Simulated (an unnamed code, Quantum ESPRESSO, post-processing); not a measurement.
# Gate doping of 1T-NiO2, 1 layer, part 4 of 8

Aim: where the induced charge goes and how the bands change when 1T-NiO2, 1 layer is doped by a gate.

Quantum ESPRESSO 7.5; plane-wave DFT, LDA, GBRV ultrasoft pseudopotentials; geometry by the unnamed code with PAW datasets.

So far. Step 3 (SCF with pw.x: neutral sheet, no gate): The run needed 22 iterations to bring the estimated error under 1e-07 Ry. Step 6 (Band structure: neutral sheet, no gate): Along this path the valence top lies between K and Γ and the conduction bottom between Γ and M.

### Step 7. Ground state: charge 0.0116 e against a gate

gate = .true. adds a charged plate at zgate that balances tot_charge; a barrier (block_1 to block_2, block_height) keeps the electrons off it, and dipfield leaves the far side free of field. Negative tot_charge adds electrons. The total energies that the log prints beside a gate are not used here.

Contents of g1.in:

```
&control
  prefix = 'g1'
  outdir = './out'
  pseudo_dir = './pseudo'
  calculation = 'scf'
  tprnfor = .true.
  tefield = .true.
  dipfield = .true.
  gate = .true.
/
&system
  ibrav = 0
  nat = 3
  ntyp = 2
  ecutwfc = 40
  ecutrho = 200
  occupations = 'smearing'
  smearing = 'fd'
  degauss = 0.004
  edir = 3
  emaxpos = 0.229769
  eopreg = 0.01
  eamp = 0.0
  zgate = 0.241769
  block = .true.
  block_1 = 0.158401
  block_2 = 0.325138
  block_height = 2.0
  tot_charge = 0.0116
  nbnd = 21
/
&electrons
  conv_thr = 1e-07
  mixing_beta = 0.4
  electron_maxstep = 120
  mixing_mode = 'local-TF'
  startingpot = 'file'
/
ATOMIC_SPECIES
  O   15.9990  o_lda_v1.2.uspp.F.UPF
  Ni  58.6934  ni_lda_v1.4.uspp.F.UPF
CELL_PARAMETERS angstrom
  2.82040935733560 0.00000000000000 0.00000000000000
  -1.41020467866780 2.44254615252397 0.00000000000000
  0.00000000000000 0.00000000000000 23.98981920010000
ATOMIC_POSITIONS crystal
  O   0.666666666667 0.333333333333 0.460725530457
  Ni  -0.000000000000 -0.000000000000 0.499999994732
  O   0.333333333333 0.666666666667 0.539274474811
K_POINTS automatic
  18 18 1 0 0 0
```

Command:

```sh
$ cp -r out/g0.save out/g1.save
$ OMP_NUM_THREADS=1 mpirun -n 4 pw.x -nk 4 -in g1.in > g1.out
```

The program printed:

```text
[banner, memory and clock lines left out]
Program PWSCF v.7.5 starts
[citation notice left out]

[...]
Message from routine setup:
[...]
bravais-lattice index     =            0
     lattice parameter (alat)  =       5.3298  a.u.
     unit-cell volume          =    1115.2661 (a.u.)^3
     number of atoms/cell      =            3
     number of atomic types    =            2
     number of electrons       =        29.99
     number of Kohn-Sham states=           21
     kinetic-energy cutoff     =      40.0000  Ry
     charge density cutoff     =     200.0000  Ry
     scf convergence threshold =      1.0E-07
     mixing beta               =       0.4000
     number of iterations used =            8  local-TF  mixing
     Exchange-correlation=  SLA  PZ   NOGX NOGC
                           (   1   1   0   0   0   0   0)

[...]
PseudoPot. # 1 for O  read from file:
     ./pseudo/o_lda_v1.2.uspp.F.UPF
     Pseudo is Ultrasoft + core correction, Zval =  6.0
     Generated by new atomic code, or converted to UPF format
     Using radial grid of  737 points,  5 beta functions with:
                l(1) =   0
                l(2) =   0
                l(3) =   1
                l(4) =   1
                l(5) =   2
     Q(r) pseudized with  8 coefficients,  rinner =    0.900   0.900   0.900
                                                       0.900   0.900

     PseudoPot. # 2 for Ni read from file:
     ./pseudo/ni_lda_v1.4.uspp.F.UPF
     Pseudo is Ultrasoft + core correction, Zval = 18.0
     Generated by new atomic code, or converted to UPF format
     Using radial grid of  865 points,  6 beta functions with:
                l(1) =   0
                l(2) =   0
                l(3) =   1
                l(4) =   1
                l(5) =   2
                l(6) =   2
     Q(r) pseudized with 10 coefficients,  rinner =    0.980   0.980   0.980
                                                       0.980   0.980

     atomic species   valence    mass     pseudopotential
     O                 6.00    15.99900     O ( 1.00)
     Ni               18.00    58.69340     Ni( 1.00)

      6 Sym. Ops. (no inversion) found

                                    s                        frac. trans.

      isym =  1     identity

 cryst.   s( 1) = (     1          0          0      )
                  (     0          1          0      )
                  (     0          0          1      )

 cart.    s( 1) = (  1.0000000  0.0000000  0.0000000 )
                  (  0.0000000  1.0000000  0.0000000 )
                  (  0.0000000  0.0000000  1.0000000 )

      isym =  2     120 deg rotation - cryst. axis [0,0,1]

 cryst.   s( 2) = (     0          1          0      )
                  (    -1         -1          0      )
                  (     0          0          1      )

 cart.    s( 2) = ( -0.5000000 -0.8660254  0.0000000 )
                  (  0.8660254 -0.5000000  0.0000000 )
                  (  0.0000000  0.0000000  1.0000000 )

      isym =  3     120 deg rotation - cryst. axis [0,0,-1]

 cryst.   s( 3) = (    -1         -1          0      )
                  (     1          0          0      )
                  (     0          0          1      )

 cart.    s( 3) = ( -0.5000000  0.8660254  0.0000000 )
                  ( -0.8660254 -0.5000000  0.0000000 )
                  (  0.0000000  0.0000000  1.0000000 )

      isym =  4     inv. 180 deg rotation - cart. axis [1,0,0]

 cryst.   s( 4) = (    -1          0          0      )
                  (     1          1          0      )
                  (     0          0          1      )

 cart.    s( 4) = ( -1.0000000  0.0000000  0.0000000 )
                  (  0.0000000  1.0000000  0.0000000 )
                  (  0.0000000  0.0000000  1.0000000 )

      isym =  5     inv. 180 deg rotation - cryst. axis [0,1,0]

 cryst.   s( 5) = (     1          1          0      )
                  (     0         -1          0      )
                  (     0          0          1      )

 cart.    s( 5) = (  0.5000000  0.8660254  0.0000000 )
                  (  0.8660254 -0.5000000  0.0000000 )
                  (  0.0000000  0.0000000  1.0000000 )

      isym =  6     inv. 180 deg rotation - cryst. axis [1,1,0]

 cryst.   s( 6) = (     0         -1          0      )
                  (    -1          0          0      )
                  (     0          0          1      )

 cart.    s( 6) = (  0.5000000 -0.8660254  0.0000000 )
                  ( -0.8660254 -0.5000000  0.0000000 )
                  (  0.0000000  0.0000000  1.0000000 )

[...]
number of k points=    37  Fermi-Dirac smearing, width (Ry)=  0.0040
[...]
Dense  grid:    53011 G-vectors     FFT dimensions: (  24,  24, 216)

     Smooth grid:    38259 G-vectors     FFT dimensions: (  24,  24, 192)

     Adding charged plate to compensate the charge of the system - add_gatefield
     see PRB 89, 245406 (2014), works only for 2D systems perpendicular to z
                                i.e. 3rd lattice vector is (0,0,c)

        prefactor of the potential in [Ha a.u.]:     0.002963
               position of the gate within cell:     0.24177
         ion-gate + gate-gate contribution to the total energy:     1.539163
                         gate-gate contribution:     0.000260

        Adding potential to prevent charge spilling into region of the gate
[...]
Dipole                0.0998 Ry au,          0.2538 Debye
[...]
total energy              =    -406.27875809 Ry
     estimated scf accuracy    <       0.00003029 Ry

     iteration #  6     ecut=    40.00 Ry     beta= 0.40
[...]
[...]
------------------
[...]
negative rho (up, down):  2.191E-03 0.000E+00

[...]
Dipole                0.0901 Ry au,          0.2291 Debye
[...]
total energy              =    -406.27876049 Ry
     estimated scf accuracy    <       0.00002096 Ry

[...]
iteration # 12     ecut=    40.00 Ry     beta= 0.40
[...]
[...]
------------------
[...]
negative rho (up, down):  2.447E-03 0.000E+00

[...]
Dipole                0.1016 Ry au,          0.2582 Debye
[...]
total energy              =    -406.27875791 Ry
     estimated scf accuracy    <       0.00000051 Ry

     iteration # 13     ecut=    40.00 Ry     beta= 0.40
[...]
[...]
------------------
[...]
negative rho (up, down):  2.463E-03 0.000E+00

[...]
Dipole                0.1017 Ry au,          0.2585 Debye
[...]
total energy              =    -406.27875791 Ry
     estimated scf accuracy    <       0.00000030 Ry

     iteration # 14     ecut=    40.00 Ry     beta= 0.40
[...]
[...]
------------------
[...]
negative rho (up, down):  2.492E-03 0.000E+00

[...]
Dipole                0.1020 Ry au,          0.2593 Debye
[...]
total energy              =    -406.27875783 Ry
     estimated scf accuracy    <       0.00000022 Ry

     iteration # 15     ecut=    40.00 Ry     beta= 0.40
[...]
[...]
------------------
[...]
negative rho (up, down):  2.519E-03 0.000E+00

[...]
Dipole                0.1024 Ry au,          0.2603 Debye
[...]
End of self-consistent calculation

          k = 0.0000 0.0000 0.0000 (  4831 PWs)   bands (ev):

  -108.9884 -69.8548 -69.8548 -69.5804 -24.7709 -22.3800 -11.0535 -11.0535
   -10.8969  -7.6707  -7.6707  -6.9500  -6.6632  -6.6632  -5.7996  -3.3775
    -3.3775   1.7593   2.2808   2.7219   3.2465

     occupation numbers
     1.0000   1.0000   1.0000   1.0000   1.0000   1.0000   1.0000   1.0000
     1.0000   1.0000   1.0000   1.0000   1.0000   1.0000   0.9862   0.0000
     0.0000   0.0000   0.0000   0.0000   0.0000

          k = 0.0000 0.0642 0.0000 (  4827 PWs)   bands (ev):

  -108.9883 -69.8562 -69.8551 -69.5802 -24.7298 -22.3817 -11.0785 -11.0282
   -10.8554  -7.8045  -7.7662  -6.8739  -6.7335  -6.5923  -5.7647  -3.4836
    -3.4027   1.8617   2.3668   2.8123   3.3247

     occupation numbers
     1.0000   1.0000   1.0000   1.0000   1.0000   1.0000   1.0000   1.0000
     1.0000   1.0000   1.0000   1.0000   1.0000   1.0000   0.9741   0.0000
     0.0000   0.0000   0.0000   0.0000   0.0000

[...]
the Fermi energy is    -5.5673 ev

!    total energy              =    -406.27875780 Ry
     estimated scf accuracy    <       0.00000006 Ry
     smearing contrib. (-TS)   =      -0.00020538 Ry
     internal energy E=F+TS    =    -406.27855242 Ry

     The total energy is F=E-TS. E is the sum of the following terms:
     one-electron contribution =   -3025.69320606 Ry
     hartree contribution      =    1511.00152830 Ry
     xc contribution           =     -49.00929570 Ry
     ewald contribution        =    1155.88313939 Ry
     electric field correction =       0.00011819 Ry
     gate field correction     =       1.53916346 Ry

     convergence has been achieved in  15 iterations

     negative rho (up, down):  2.519E-03 0.000E+00

     Forces acting on atoms (cartesian axes, Ry/au):

     atom    1 type  1   force =    -0.00000000   -0.00000000    0.03398514
     atom    2 type  2   force =     0.00000000    0.00000000   -0.00087214
     atom    3 type  1   force =     0.00000000    0.00000000   -0.03311300
     The non-local contrib.  to forces
     atom    1 type  1   force =     0.00000000    0.00000000    1.31105311
     atom    2 type  2   force =     0.00000000    0.00000000    0.00126014
     atom    3 type  1   force =     0.00000000    0.00000000   -1.29225332
     The ionic contribution  to forces
     atom    1 type  1   force =    -0.00000000    0.00000000  -54.63338038
     atom    2 type  2   force =     0.00000000    0.00000000   -0.00000739
     atom    3 type  1   force =     0.00000000   -0.00000000   54.63338777
     The local contribution  to forces
     atom    1 type  1   force =    -0.00000000    0.00000000   53.39794519
     atom    2 type  2   force =     0.00000000    0.00000000    0.09005572
     atom    3 type  1   force =     0.00000000   -0.00000000  -53.35414938
     The core correction contribution to forces
     atom    1 type  1   force =    -0.00000000    0.00000000   -0.00779263
     atom    2 type  2   force =    -0.00000000    0.00000000    0.00005568
     atom    3 type  1   force =     0.00000000   -0.00000000    0.00766963
     The Hubbard contrib.    to forces
     atom    1 type  1   force =     0.00000000    0.00000000    0.00000000
     atom    2 type  2   force =     0.00000000    0.00000000    0.00000000
     atom    3 type  1   force =     0.00000000    0.00000000    0.00000000
     The SCF correction term to forces
     atom    1 type  1   force =    -0.00000000   -0.00000000    0.00011894
     atom    2 type  2   force =     0.00000001    0.00000000    0.00100757
     atom    3 type  1   force =    -0.00000000   -0.00000000    0.00060622

     Gate contribution to forces:
     atom    1 type  1   force =    -0.00000000    0.00000000   -0.01998343
     atom    2 type  2   force =    -0.00000000    0.00000000   -0.05157252
     atom    3 type  1   force =    -0.00000000    0.00000000   -0.01439825

     Total force =     0.047458     Total SCF correction =     0.001182

[...]
```

Hardware: 4 MPI ranks of Arm Neoverse V2, shared host.

This step gave:

| Quantity | Value |
| --- | --- |
| Fermi energy | -5.567 eV |

The run needed 15 iterations to bring the estimated error under 1e-07 Ry.

### Step 8. Density by pp.x

Contents of g1.rho.in:

```
&inputpp
  prefix = 'g1'
  outdir = './out'
  filplot = 'g1.rho.dat'
  plot_num = 0
/
```

Command:

```sh
$ OMP_NUM_THREADS=1 mpirun -n 4 pp.x -in g1.rho.in > g1.rho.out
```

Read from the output:

| Item | Value |
| --- | --- |
| electrons by integration | 29.99 e |

The density integrates to 29.988 electrons, as the 29.99 of the input ask.

### Step 9. Electrostatic potential

The potential should show the barrier, the kink at the plate, the step of the dipole correction and a flat far side.

Contents of g1.pot.in:

```
&inputpp
  prefix = 'g1'
  outdir = './out'
  filplot = 'g1.pot.dat'
  plot_num = 11
/
```

Command:

```sh
$ OMP_NUM_THREADS=1 mpirun -n 4 pp.x -in g1.pot.in > g1.pot.out
```

The program printed:

```text
[banner, memory and clock lines left out]
Program POST-PROC v.7.5 starts
[citation notice left out]

[...]
./out/g1.save/

[...]
negative rho (up, down):  2.519E-03 0.000E+00

     Adding external electric field

     Computed dipole along edir(3) :
        Dipole                0.1024 Ry au,          0.2603 Debye
        Dipole field          0.0012 Ry au,

        Potential amp.       -0.1036 Ry
        Total length         44.8808 bohr

     Calling punch_plot, plot_num =  11

     Adding external electric field

     Computed dipole along edir(3) :
        Dipole                0.1024 Ry au,          0.2603 Debye
        Dipole field          0.0012 Ry au,

        Potential amp.       -0.1036 Ry
        Total length         44.8808 bohr

     Writing data to file  g1.pot.dat
     Message from routine chdens:
     namelist plot not found or invalid, exiting
```

Electrostatic potential energy of an electron, with the sawtooth; zero at the Fermi level. The potential energy, planar mean by z:

z (Å), potential energy, planar mean (eV) and a bar from the least value:
```
      0.0        8.3 ###############
      0.5        8.3 ###############
      1.0        8.3 ###############
      1.5        8.3 ###############
      2.0        8.3 ###############
      2.5        8.3 ###############
      3.0        8.3 ###############
      3.5        8.3 ###############
      4.0       30.8 ###########################
      4.5       35.5 #############################
      5.0       35.5 #############################
      5.5       35.6 #############################
      6.0       36.9 ##############################
      6.5       36.7 ##############################
      7.0       36.5 ##############################
      7.5       36.4 ##############################
      8.0        9.0 ###############
      8.5        8.9 ###############
      9.0        8.7 ###############
      9.5        8.5 ###############
     10.0        7.9 ##############
     10.5        4.3 #############
     11.0       -7.6 ######
     11.5      -10.1 #####
     12.0      -19.1 
     12.5      -10.0 #####
     13.0       -7.5 ######
     13.5        4.4 #############
     14.0        7.7 ##############
     14.5        8.2 ###############
     15.0        8.3 ###############
     15.5        8.3 ###############
     16.0        8.3 ###############
     16.5        8.3 ###############
     17.0        8.3 ###############
     17.5        8.3 ###############
     18.0        8.3 ###############
     18.5        8.3 ###############
     19.0        8.3 ###############
     19.5        8.3 ###############
     20.0        8.3 ###############
     20.5        8.3 ###############
     21.0        8.3 ###############
     21.5        8.3 ###############
     22.0        8.3 ###############
     22.5        8.3 ###############
     23.0        8.3 ###############
     23.5        8.3 ###############
```

### Step 10. Induced charge

The planar mean oscillates, so the rows of the table below give means over windows of 0.78 Å about each position, cut where the curve ends. Its maxima inside the range that stand out by 2 % of the span (Å: e/Å³): 11.00: -4.6e-4, 11.77: 4.6e-4, 12.22: 5.8e-4, 12.99: 1.5e-4. Its minima: 10.44: -0.00121, 11.33: -7.4e-4, 11.99: -7.8e-4, 12.55: -1.9e-4, 13.33: -6.5e-5.

The planar mean by z; means over each step:

```
z (Å)  planar mean (e/Å³)
 5.85             -4.0e-8
 6.63             -4.2e-7
 7.41             -3.8e-6
 8.19             -1.6e-5
 8.97             -9.3e-5
 9.75             -5.2e-4
10.53             -9.9e-4
11.31             -4.9e-4
12.09              4.9e-6
12.87             -7.7e-6
13.65             -3.9e-5
14.43             -7.8e-6
15.21             -9.2e-7
15.99             -9.3e-8
```

Running integral, electrons below z against z:

```
z (Å)  running integral, electrons below z (e/Å²)
    6                                     -2.4e-8
    7                                     -3.9e-7
    8                                     -5.5e-6
    9                                     -4.3e-5
   10                                     -4.1e-4
   11                                    -0.00133
   12                                    -0.00170
   13                                    -0.00165
   14                                    -0.00168
   15                                    -0.00168
   16                                    -0.00168
   17                                    -0.00168
   18                                    -0.00168
   19                                    -0.00168
   20                                    -0.00168
   21                                    -0.00168
   22                                    -0.00168
   23                                    -0.00168
```

(Continued in part 5 of 8.)

[Logs are printed without paths, hosts, clocks, repeated set-up lines and the standing remarks that a program may print on its own settings, such as how far it seeks lower states.]

[Hosts, paths, dates, database ids (printed as entryN), source tags and the programs' standing remarks are cut or masked in the printed files.]

[Maps of the electrostatic potential energy from the unnamed code leave out the sawtooth potential of an applied field or a dipole correction, so their vacuum need not be flat; planar profiles and work functions include it.]
